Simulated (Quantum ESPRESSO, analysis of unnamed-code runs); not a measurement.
# LiF (Fm-3m):H_F (0), modes by finite differences (Quantum ESPRESSO)

Aim: the highest vibrational modes at H_F in LiF (Fm-3m), charge 0, from forces under small displacements. Model: a cell of 64 host atoms with 1 F taken out and 1 H put in.

Program: Quantum ESPRESSO 7.5. Level of theory: Quantum ESPRESSO plane-wave DFT, PBE, GBRV 1.5 PBE potentials; relaxation and finite-displacement force constants of a defect supercell. Results are calculated unless marked as measured.

**1. The starting structure**

The cell holds 64 atoms: 32 Li, 31 F and 1 H. Cell: a = 8.130 Å, b = 8.130 Å, c = 8.130 Å, α = 90.0°, β = 90.0°, γ = 90.0°. It derives from LiF. Nearest the centre at fractional (0.250, 0.500, 0.500): H31 at 0.01 Å, Li12 at 2.02 Å, Li27 at 2.03 Å, Li57 at 2.03 Å, Li19 at 2.03 Å, Li28 at 2.04 Å, Li25 at 2.04 Å, F53 at 2.84 Å.

The host's cell was relaxed beforehand at this level; the supercell's shortest repeat is 8.1 Å, and it is sampled at the zone centre.

**2. Relaxation**

Harmonic modes want a structure without forces; the start is slightly displaced and has no symmetry.

Contents of pw.in:

```
&CONTROL
  calculation = 'relax'
  prefix = 'pwscf'
  outdir = './tmp'
  pseudo_dir = './pseudo'
  tprnfor = .true.
  disk_io = 'low'
  nstep = 90
  forc_conv_thr = 0.00047
  etot_conv_thr = 0.0001
/
&SYSTEM
  ibrav = 0
  nat = 64
  ntyp = 3
  ecutwfc = 45
  ecutrho = 360
  nbnd = 165
  occupations = 'smearing'
  smearing = 'fd'
  degauss = 0.00073499
  nosym = .true.
/
&ELECTRONS
  conv_thr = 6d-08
  electron_maxstep = 100
  mixing_beta = 0.5
/
&IONS
  ion_dynamics = 'bfgs'
/
ATOMIC_SPECIES
Li     6.9400 li_pbe_v1.4.uspp.F.UPF
F     18.9984 f_pbe_v1.4.uspp.F.UPF
H      1.0080 h_pbe_v1.4.uspp.F.UPF
CELL_PARAMETERS angstrom
   8.1304333853    0.0000000000    0.0000000000
   0.0000000000    8.1304333853    0.0000000000
   0.0000000000    0.0000000000    8.1304333853
ATOMIC_POSITIONS crystal
Li     0.0000022695    0.0005511616   -0.0005057624
Li    -0.0016430708    0.2491611687    0.2481704913
Li     0.2501109601    0.0024725900    0.2490919183
Li     0.2488552734    0.2509037194    0.0006584280
F      0.0001944809   -0.0017166392    0.2499460327
F      0.0012827788    0.2475200316   -0.0008442645
F      0.2464923959   -0.0023790941   -0.0033978540
F      0.2495662756    0.2476616625    0.2505004611
Li     0.0002891932   -0.0003448727    0.4953567794
Li    -0.0009938454    0.2499105196    0.7502090460
Li     0.2471770218   -0.0008814166    0.7481947105
Li     0.2485077599    0.2519572732    0.4985101630
F     -0.0000599999    0.0016316286    0.7489233038
F     -0.0002060812    0.2502037975    0.5001176723
F      0.2477398699    0.0001404726    0.5025069206
F      0.2471456417    0.2515854924    0.7502201986
Li    -0.0011834616    0.5036906087    0.0014063083
Li    -0.0022125922    0.7501374765    0.2510639462
Li     0.2496517121    0.5012599149    0.2498772809
Li     0.2512310184    0.7526539592   -0.0012465429
F      0.0003747745    0.4991452345    0.2502348001
F     -0.0021902791    0.7489312348   -0.0003619659
F      0.2516581475    0.5021128431   -0.0024418030
F      0.2485339483    0.7511934851    0.2463241447
Li    -0.0008545114    0.4998205134    0.5023190922
Li     0.0012718951    0.7493963174    0.7493200069
Li     0.2495384095    0.5028107900    0.7492103282
Li     0.2494397339    0.7506504987    0.4997771882
F     -0.0003639736    0.4979446351    0.7499787438
F     -0.0008183719    0.7521514126    0.5012048961
H      0.2499554570    0.5012331096    0.4993729678
F      0.2519410891    0.7499900382    0.7510762938
Li     0.4976184051    0.0006395970   -0.0031146017
Li     0.4962449807    0.2494382645    0.2483397055
Li     0.7503026643    0.0041413966    0.2484655372
Li     0.7488488739    0.2503789539    0.0009095701
F      0.4996745449   -0.0003799250    0.2512959880
F      0.5009591881    0.2480929507   -0.0001460832
F      0.7500651014   -0.0019454399    0.0004793824
F      0.7484171388    0.2517933854    0.2503556008
Li     0.5001647633   -0.0010904001    0.4997811744
Li     0.4963143177    0.2479126436    0.7506694104
Li     0.7460729639    0.0015619251    0.7467785915
Li     0.7513961221    0.2484401255    0.5014371763
F      0.5002415945   -0.0028353377    0.7523045796
F      0.5026598345    0.2498785952    0.4994946464
F      0.7497050582   -0.0017990781    0.5020268048
F      0.7489984078    0.2499055578    0.7485364315
Li     0.4988449452    0.4976426992    0.0023191924
Li     0.4997157207    0.7517820482    0.2500245828
Li     0.7487188810    0.4993972918    0.2489664185
Li     0.7500146839    0.7493076627   -0.0005533316
F      0.4974566399    0.4985114337    0.2530516040
F      0.4987616283    0.7480552812    0.0006223401
F      0.7525963048    0.4973174413   -0.0003847061
F      0.7488339135    0.7467510598    0.2513558811
Li     0.4999567478    0.5001318045    0.4986120454
Li     0.5008390404    0.7490050395    0.7497363550
Li     0.7479553474    0.4977563876    0.7524639496
Li     0.7490644323    0.7505381270    0.4999376593
F      0.4991861223    0.4990628526    0.7511624520
F      0.4994430784    0.7497205986    0.5000409970
F      0.7521705639    0.5012554884    0.5007058669
F      0.7489602558    0.7474503781    0.7517518069
K_POINTS gamma
```

On the command line:

```console
$ OMP_NUM_THREADS=1 mpirun -n 4 pw.x -in pw.in > pw.out
```

The program printed:

```text
[shortened: banners, details of potentials and solvers, and blank lines are left out]
     gamma-point specific algorithms are used
     one sub-group per band group will be used
     scalapack distributed-memory algorithm (size of sub-group:  2*  2 procs)
     bravais-lattice index     =            0
     lattice parameter (alat)  =      15.3643  a.u.
     unit-cell volume          =    3626.9176 (a.u.)^3
     number of atoms/cell      =           64
     number of atomic types    =            3
     number of electrons       =       314.00
     number of Kohn-Sham states=          165
     kinetic-energy cutoff     =      45.0000  Ry
     charge density cutoff     =     360.0000  Ry
     scf convergence threshold =      6.0E-08
     mixing beta               =       0.5000
     number of iterations used =            8  plain     mixing
     energy convergence thresh.=      1.0E-04
     force convergence thresh. =      4.7E-04
     Exchange-correlation=  SLA  PW   PBX  PBC
                           (   1   4   3   4   0   0   0)
     nstep                     =           90
     crystal axes: (cart. coord. in units of alat)
               a(1) = (   1.000000   0.000000   0.000000 )
               a(2) = (   0.000000   1.000000   0.000000 )
               a(3) = (   0.000000   0.000000   1.000000 )
     PseudoPot. # 1 for Li read from file:
     li_pbe_v1.4.uspp.F.UPF
     Pseudo is Ultrasoft, Zval =  3.0
     PseudoPot. # 2 for F  read from file:
     f_pbe_v1.4.uspp.F.UPF
     Pseudo is Ultrasoft, Zval =  7.0
     PseudoPot. # 3 for H  read from file:
     h_pbe_v1.4.uspp.F.UPF
     Pseudo is Ultrasoft, Zval =  1.0
     atomic species   valence    mass     pseudopotential
     Li                3.00     6.94000     Li( 1.00)
     F                 7.00    18.99840     F ( 1.00)
     H                 1.00     1.00800     H ( 1.00)
     No symmetry found
     site n.     atom                  positions (alat units)
         1        Li     tau(   1) = (   0.0000023   0.0005512  -0.0005058  )
         2        Li     tau(   2) = (  -0.0016431   0.2491612   0.2481705  )
         3        Li     tau(   3) = (   0.2501110   0.0024726   0.2490919  )
         4        Li     tau(   4) = (   0.2488553   0.2509037   0.0006584  )
[...]
number of k points=     1  Fermi-Dirac smearing, width (Ry)=  0.0007
                       cart. coord. in units 2pi/alat
        k(    1) = (   0.0000000   0.0000000   0.0000000), wk =   2.0000000
     Dense  grid:   209175 G-vectors     FFT dimensions: (  96,  96,  96)
     Smooth grid:    74047 G-vectors     FFT dimensions: (  72,  72,  72)
     starting charge     299.5762, renormalised to     314.0000
     Self-consistent Calculation
     iteration #  1     ecut=    45.00 Ry     beta= 0.50
     total energy              =   -1979.87702196 Ry
     estimated scf accuracy    <       1.27790842 Ry
     iteration #  2     ecut=    45.00 Ry     beta= 0.50
     total energy              =   -1979.98247938 Ry
     estimated scf accuracy    <       0.15917854 Ry
     iteration #  3     ecut=    45.00 Ry     beta= 0.50
     total energy              =   -1979.98656891 Ry
     estimated scf accuracy    <       0.02508196 Ry
[...]
estimated scf accuracy    <       0.00012482 Ry
     iteration #  8     ecut=    45.00 Ry     beta= 0.50
     total energy              =   -1979.99168768 Ry
     estimated scf accuracy    <       0.00000121 Ry
     iteration #  9     ecut=    45.00 Ry     beta= 0.50
     total energy              =   -1979.99168862 Ry
     estimated scf accuracy    <       0.00000023 Ry
     iteration # 10     ecut=    45.00 Ry     beta= 0.50
     End of self-consistent calculation
          k = 0.0000 0.0000 0.0000 (  9307 PWs)   bands (ev):
   -40.4709 -40.4555 -40.4407 -40.4375 -40.4278 -40.4252 -40.4159 -40.4091
   -40.4032 -40.3997 -40.3789 -40.3694 -40.3651 -40.3605 -40.3568 -40.3485
   -40.3446 -40.3368 -40.3328 -40.3255 -40.3158 -40.3099 -40.3049 -40.3024
   -40.2947 -40.2914 -40.2877 -40.2760 -40.2657 -40.2521 -40.2455 -40.2304
[...]
the Fermi energy is     4.9028 ev
!    total energy              =   -1979.99168868 Ry
     estimated scf accuracy    <          4.6E-09 Ry
     smearing contrib. (-TS)   =       0.00000000 Ry
     internal energy E=F+TS    =   -1979.99168868 Ry
     The total energy is F=E-TS. E is the sum of the following terms:
     one-electron contribution =    -892.13124318 Ry
     hartree contribution      =     566.45260969 Ry
     xc contribution           =    -404.82274308 Ry
     ewald contribution        =   -1249.49031211 Ry
     convergence has been achieved in  10 iterations
     Forces acting on atoms (cartesian axes, Ry/au):
     atom    1 type  1   force =    -0.00130876   -0.00199443   -0.00283720
     atom    2 type  1   force =     0.00085188    0.00278885    0.00151857
     atom    3 type  1   force =    -0.00098476   -0.00450189    0.00056944
     atom    4 type  1   force =    -0.00234219    0.00051231   -0.00395970
[...]
Total force =     0.035323     Total SCF correction =     0.000048
     BFGS Geometry Optimization
     Energy error            =      1.2E-03 Ry
     Gradient error          =      6.4E-03 Ry/Bohr
     number of scf cycles    =   1
     number of bfgs steps    =   0
     energy             new  =   -1979.9916886823 Ry
     new trust radius        =       0.0089339584 bohr
     new conv_thr            =       0.0000000600 Ry
ATOMIC_POSITIONS (crystal)
Li              -0.0000829122        0.0004213524       -0.0006904243
Li              -0.0015876253        0.2493426835        0.2482693286
Li               0.2500468663        0.0021795799        0.2491289811
Li               0.2487028298        0.2509370634        0.0004007068
[...]
Self-consistent Calculation
[...]
k = 0.0000 0.0000 0.0000 (  9307 PWs)   bands (ev):
[...]
the Fermi energy is     4.9133 ev
!    total energy              =   -1979.99666404 Ry
[...]
convergence has been achieved in   5 iterations
     Forces acting on atoms (cartesian axes, Ry/au):
[...]
Total force =     0.002404     Total SCF correction =     0.000052
[...]
number of scf cycles    =  12
     number of bfgs steps    =  11
     energy             old  =   -1979.9966456658 Ry
     energy             new  =   -1979.9966640434 Ry
     CASE: energy            _new < energy            _old
     new trust radius        =       0.0032022335 bohr
[...]
ATOMIC_POSITIONS (crystal)
[...]
Self-consistent Calculation
     iteration #  1     ecut=    45.00 Ry     beta= 0.50
     total energy              =   -1979.99668011 Ry
     estimated scf accuracy    <       0.00000576 Ry
     iteration #  2     ecut=    45.00 Ry     beta= 0.50
     total energy              =   -1979.99668045 Ry
     estimated scf accuracy    <       0.00000055 Ry
     iteration #  3     ecut=    45.00 Ry     beta= 0.50
     total energy              =   -1979.99668055 Ry
     estimated scf accuracy    <       0.00000003 Ry
     iteration #  4     ecut=    45.00 Ry     beta= 0.50
     total energy              =   -1979.99668056 Ry
     estimated scf accuracy    <          5.2E-09 Ry
     iteration #  5     ecut=    45.00 Ry     beta= 0.50
     End of self-consistent calculation
          k = 0.0000 0.0000 0.0000 (  9307 PWs)   bands (ev):
   -40.4046 -40.3758 -40.3749 -40.3727 -40.3724 -40.3715 -40.3666 -40.3613
   -40.3601 -40.3599 -40.3592 -40.3583 -40.3582 -40.3566 -40.3559 -40.3540
   -40.3537 -40.3522 -40.3516 -40.3451 -40.3448 -40.3442 -40.3440 -40.3439
   -40.3436 -40.3422 -40.3183 -40.3092 -40.3088 -40.3074 -40.3014 -40.3003
[...]
the Fermi energy is     4.9133 ev
!    total energy              =   -1979.99668056 Ry
     estimated scf accuracy    <          4.0E-10 Ry
     smearing contrib. (-TS)   =       0.00000000 Ry
     internal energy E=F+TS    =   -1979.99668056 Ry
     The total energy is F=E-TS. E is the sum of the following terms:
     one-electron contribution =    -891.66208732 Ry
     hartree contribution      =     566.19419068 Ry
     xc contribution           =    -404.81867749 Ry
     ewald contribution        =   -1249.71010642 Ry
     convergence has been achieved in   5 iterations
     Forces acting on atoms (cartesian axes, Ry/au):
     atom    1 type  1   force =     0.00002188    0.00017956   -0.00003461
     atom    2 type  1   force =    -0.00015103   -0.00005522    0.00003575
     atom    3 type  1   force =     0.00015371   -0.00012735    0.00023763
     atom    4 type  1   force =    -0.00002810    0.00007649   -0.00006714
[...]
Total force =     0.001821     Total SCF correction =     0.000052
     Energy error            =      1.7E-05 Ry
     Gradient error          =      4.0E-04 Ry/Bohr
     bfgs converged in  13 scf cycles and  12 bfgs steps
     (criteria: energy <  1.0E-04 Ry, force <  4.7E-04 Ry/Bohr)
     End of BFGS Geometry Optimization
     Final energy             =   -1979.9966805561 Ry
Begin final coordinates
ATOMIC_POSITIONS (crystal)
Li              -0.0007105781       -0.0003754004       -0.0002886104
Li              -0.0001907829        0.2503375678        0.2500217282
Li               0.2492546961       -0.0000284132        0.2495423755
Li               0.2492272657        0.2498459661       -0.0002037299
[...]
End final coordinates
   JOB DONE.
```

The job ended after 2.6 min (4 MPI ranks of Arm Neoverse V1, shared host; peak memory 0.63 GiB).

The steps of the relaxation:

```csv
step,energy less that of the first step (eV)
0,0.0000
1,-0.0156
2,-0.0299
3,-0.0459
4,-0.0582
5,-0.0604
6,-0.0627
7,-0.0651
8,-0.0668
9,-0.0671
10,-0.0674
11,-0.0677
12,-0.0679
```

The atoms that moved most (Å):

```csv
atom,dx,dy,dz,length
Li43,0.027,-0.015,0.024,0.039
F7,0.023,0.018,0.025,0.038
Li35,-0.008,-0.034,0.011,0.037
Li9,-0.008,0.003,0.034,0.035
F55,-0.026,0.019,0.004,0.033
Li17,0.006,-0.029,-0.012,0.032
F24,0.008,-0.010,0.029,0.032
F23,-0.018,-0.017,0.020,0.032
```

First to last step the energy falls by 0.068 eV; the largest move, 0.039 Å, is that of Li43.

**3. Displaced atoms**

Forces at +u and −u give one row of force constants by a central difference; the threshold is tighter, since small differences of forces are read.

7 atoms, the light atom and those nearest to it (Li12, Li19, Li25, Li27, Li28, H31 and Li57) are moved by ±0.015 Å along x, y and z, one at a time: 42 runs. The first:

Contents of pw.in:

```
&CONTROL
  calculation = 'scf'
  prefix = 'pwscf'
  outdir = './tmp'
  pseudo_dir = './pseudo'
  tprnfor = .true.
  disk_io = 'low'
/
&SYSTEM
  ibrav = 0
  nat = 64
  ntyp = 3
  ecutwfc = 45
  ecutrho = 360
  nbnd = 165
  occupations = 'smearing'
  smearing = 'fd'
  degauss = 0.00073499
  nosym = .true.
/
&ELECTRONS
  conv_thr = 1d-09
  electron_maxstep = 100
  mixing_beta = 0.5
  startingpot = 'file'
  startingwfc = 'file'
/
ATOMIC_SPECIES
Li     6.9400 li_pbe_v1.4.uspp.F.UPF
F     18.9984 f_pbe_v1.4.uspp.F.UPF
H      1.0080 h_pbe_v1.4.uspp.F.UPF
CELL_PARAMETERS angstrom
   8.1304333853    0.0000000000    0.0000000000
   0.0000000000    8.1304333853    0.0000000000
   0.0000000000    0.0000000000    8.1304333853
ATOMIC_POSITIONS crystal
Li    -0.0007105781   -0.0003754004   -0.0002886104
Li    -0.0001907829    0.2503375678    0.2500217282
[... 9 atom lines left out ...]
Li     0.2511063757    0.2494108599    0.4996966005
[... 6 atom lines left out ...]
Li     0.2493934970    0.5002959630    0.2492577117
[... 7 atom lines left out ...]
Li     0.2494911204    0.5001950924    0.7506329747
Li     0.2496403143    0.7507708561    0.4998041966
[... 2 atom lines left out ...]
H      0.2495022950    0.4999988720    0.4998764811
[... 25 atom lines left out ...]
Li     0.5003159158    0.4997583219    0.4999059110
[... 6 atom lines left out ...]
F      0.7494265123    0.7495809392    0.7498225238
K_POINTS gamma
```

The program printed:

```text
[shortened: banners, details of potentials and solvers, and blank lines are left out]
[banner, memory and clock lines left out]
     gamma-point specific algorithms are used
     one sub-group per band group will be used
     bravais-lattice index     =            0
     lattice parameter (alat)  =      15.3643  a.u.
     unit-cell volume          =    3626.9176 (a.u.)^3
     number of atoms/cell      =           64
     number of atomic types    =            3
     number of electrons       =       314.00
     number of Kohn-Sham states=          165
     kinetic-energy cutoff     =      45.0000  Ry
     charge density cutoff     =     360.0000  Ry
     scf convergence threshold =      1.0E-09
     mixing beta               =       0.5000
     number of iterations used =            8  plain     mixing
     Exchange-correlation=  SLA  PW   PBX  PBC
                           (   1   4   3   4   0   0   0)
     crystal axes: (cart. coord. in units of alat)
[...]
The initial density is read from file :
     ./tmp/pwscf.save/charge-density
     Self-consistent Calculation
     iteration #  1     ecut=    45.00 Ry     beta= 0.50
     total energy              =   -1979.99711511 Ry
     estimated scf accuracy    <       0.00772265 Ry
     iteration #  2     ecut=    45.00 Ry     beta= 0.50
[...]
total energy              =   -1979.99665390 Ry
     estimated scf accuracy    <          1.9E-09 Ry
     iteration #  8     ecut=    45.00 Ry     beta= 0.50
[...]
k = 0.0000 0.0000 0.0000 (  9307 PWs)   bands (ev):
   -40.4049 -40.3772 -40.3750 -40.3738 -40.3727 -40.3709 -40.3669 -40.3621
[...]
the Fermi energy is     4.9132 ev
!    total energy              =   -1979.99665390 Ry
     estimated scf accuracy    <          2.4E-10 Ry
[...]
convergence has been achieved in   8 iterations
     Forces acting on atoms (cartesian axes, Ry/au):
     atom    1 type  1   force =     0.00002142    0.00018426   -0.00003550
[...]
Total force =     0.003025     Total SCF correction =     0.000041
```

Run time: 14 s. Hardware: 4 MPI ranks; peak memory 0.65 GiB; 54 s of CPU time.

Force on H31 when it is itself moved (eV/Å):

```csv
move,Fx,Fy,Fz
−x,0.0453,0.0009,0.0006
+x,-0.0511,0.0009,0.0006
−y,-0.0029,0.0492,0.0006
+y,-0.0029,-0.0474,0.0006
−z,-0.0029,0.0009,0.0489
+z,-0.0029,0.0009,-0.0477
```

The 42 runs took 9.2 min together.

**4. The modes**

The force constants among the moved atoms are symmetrised, corrected on the diagonal by the sum over all atoms, weighted by the masses and diagonalised.

Frequencies (cm⁻¹): 302, 302, 302, 304, 304, 304, 342, 342, 352, 352, 352, 385, 386, 386, 423, 423, 423, 480, 938, 938, 938.

The highest, neighbours within 1.3 cm⁻¹ together:

```csv
mode (cm⁻¹),modes,mostly on,share
938,3,H31,0.98
480,1,6 Li atoms,1.00
423,3,6 Li atoms,1.00
386,3,6 Li atoms,0.99
```

With one mass changed (modes that lie mostly on that atom and can be followed):

```csv
atom,new mass (u),mode (cm⁻¹),with the new mass (cm⁻¹),old over new
H31,2.014,938,670,1.400
H31,2.014,938,670,1.400
H31,2.014,938,670,1.400
```

**5. Results**

| Property | Result |
| --- | --- |
| atoms displaced | 7 |
| highest modes | 938 (3 modes), 480, 423 (3 modes), 386 (3 modes) cm⁻¹ |
| highest mode lies on | H31, share 0.98 |

In words: The highest mode lies at 938 cm⁻¹, with a share of 0.98 on H31. In the relaxed cell the nearest neighbours of H31 are Li12 at 2.04 Å, Li19 at 2.04 Å and Li25 at 2.04 Å. Whether the electrons beyond those of H⁺ bind to the hydrogen or fill the cell's lowest conduction state wasn't tested here. A mass of 2.01 u on H31 moves the 938 cm⁻¹ mode to 670 cm⁻¹, a ratio of 1.400 against 1.414 for the atom alone on a fixed wall. The host's spectrum isn't part of this session; modes inside it are discrete here only because the other atoms are held. The runs told in this session's steps took 12 min of wall time together, on 4 MPI ranks. Limits: harmonic modes at zero temperature, one cell at the zone centre, and PBE's own bond lengths, which move frequencies by a few per cent; hydrogen in a bridge or a short hydrogen bond is strongly anharmonic, and modes on the outer displaced atoms depend on the cut.

[Logs are printed without paths, hosts, clocks, repeated set-up lines and the standing remarks that a program may print on its own settings, such as how far it seeks lower states.]

[Hosts, paths, dates, database ids (printed as entryN), source tags and the programs' standing remarks are cut or masked in the printed files.]
